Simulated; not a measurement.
# Simulated STM of 1T-SiTe2, 2 layers, AA

Wanted: filled- and empty-state images of 1T-SiTe2, 2 layers, AA.

Program: an electronic-structure code. Level of theory: plane-wave DFT, PBE-D4, built-in PAW, in the first sound run; inputs show where later runs differ. Results are calculated unless marked as measured.

## 1. The structure

The cell holds 6 atoms: 4 Te and 2 Si. Cell: a = 3.423 Å, b = 3.423 Å, c = 48.441 Å, α = 90.0°, β = 90.0°, γ = 120.0°. Vacuum lies along c.

## 2. Relaxation

The starting cell is a guess, so the in-plane lattice and the atoms are relaxed first, with the slab cut off from its images along the normal.

File input.yaml:

```yaml
crystal:
  lattice:
    - [3.422597, 0.0, 0.0]
    - [-1.7112985, 2.9640559489, 0.0]
    - [0.0, 0.0, 48.4412904214]
  atoms:
    - { symbol: Te, position: [0.6666666667, 0.3333333333, 0.4097743852] }
    - { symbol: Si, position: [0.0, 0.0, 0.4378562673] }
    - { symbol: Te, position: [0.3333333333, 0.6666666667, 0.4659381493] }
    - { symbol: Te, position: [0.6666666667, 0.3333333333, 0.5340618507] }
    - { symbol: Si, position: [0.0, 0.0, 0.5621437327] }
    - { symbol: Te, position: [0.3333333333, 0.6666666667, 0.5902256148] }
  periodic: [true, true, false]
kpoints:
  mp_grid: { grid: [9, 9, 1] }
hamiltonian:
  xc: pbe
  dispersion: d4
scf:
  occupations: { method: fermi_dirac, width: 0.05 }
  convergence: { dr2_threshold: 1.0e-09 }
relax:
  f_tol: 0.015
  max_steps: 90
  cell: {}
output:
  write_potential: true
  write_density: true
  volumetric_format: npy
```

Started as:

```sh
> dft run input.yaml --threads 2 --pin off --max-ram 3072MiB --backend cpu --events-out ev --progress --plain --runs-dir out
```

Then come: images and spectra; the same run with other settings; A changed input: efield.amplitude = -0.3. Settings of the main run: cutoff 420 eV, 24×24×1 k-mesh, Fermi-Dirac occupations, smearing width 0.05 eV, surface 1T-SiTe2, 2 layers, AA, biases (-0.8, -2, -3, 0.8, 2, 3) V, heights (3.5) Å.

What does the calculation give for the filled states, sample bias -2 V, setpoint the mean density at 3.5 Å; and empty states, sample bias +3 V, setpoint the mean density at 3.5 Å?

The bright spots lie over Te in the filled states and over Te or, by bias and height, over a site between the upper atoms in the empty states, with corrugations from 0.066 to 0.33 Å. Between 3 and 5 Å the density falls as exp(−2κz) with κ from 0.91 to 1.35 Å⁻¹, so the current drops by a factor of 6.1 to 15 per ångström. The Tersoff-Hamann model takes an s-wave tip and leaves out forces between tip and sample.

* work function: 4.72 eV
* filled states, sample bias -2 V, setpoint the mean density at 3.5 Å: corrugation 0.33 Å, highest over Te
* filled states, sample bias -3 V, setpoint the mean density at 3.5 Å: corrugation 0.29 Å, highest over Te
* empty states, sample bias +2 V, setpoint the mean density at 3.5 Å: corrugation 0.21 Å, highest over Te
* empty states, sample bias +3 V, setpoint the mean density at 3.5 Å: corrugation 0.066 Å, highest 2.2 Å off the nearest upper atom (Te)

Spin-orbit coupling is left out, which matters for the bands of elements this heavy.

Wall times in the study that this comes from, which may hold more runs than are used here (PBE-D4, SiTe2, 6 atoms, cutoff 420 eV), all on 2 threads of Arm Neoverse N1, shared host:

| run | k-mesh | wall time |
| --- | --- | --- |
| cell relaxation | 9×9×1 | 4.5 min |
| SCF and DOS | 24×24×1 | 2.6 min |
| SCF (altered settings) | 5×5×1 | 14 s |
| SCF (altered settings) | 24×24×1 | 2.1 min |

[Logs are printed without paths, hosts, clocks, repeated set-up lines and the standing remarks that a program may print on its own settings, such as how far it seeks lower states.]

[Hosts, paths, dates, database ids (printed as entryN), source tags and the programs' standing remarks are cut or masked in the printed files.]
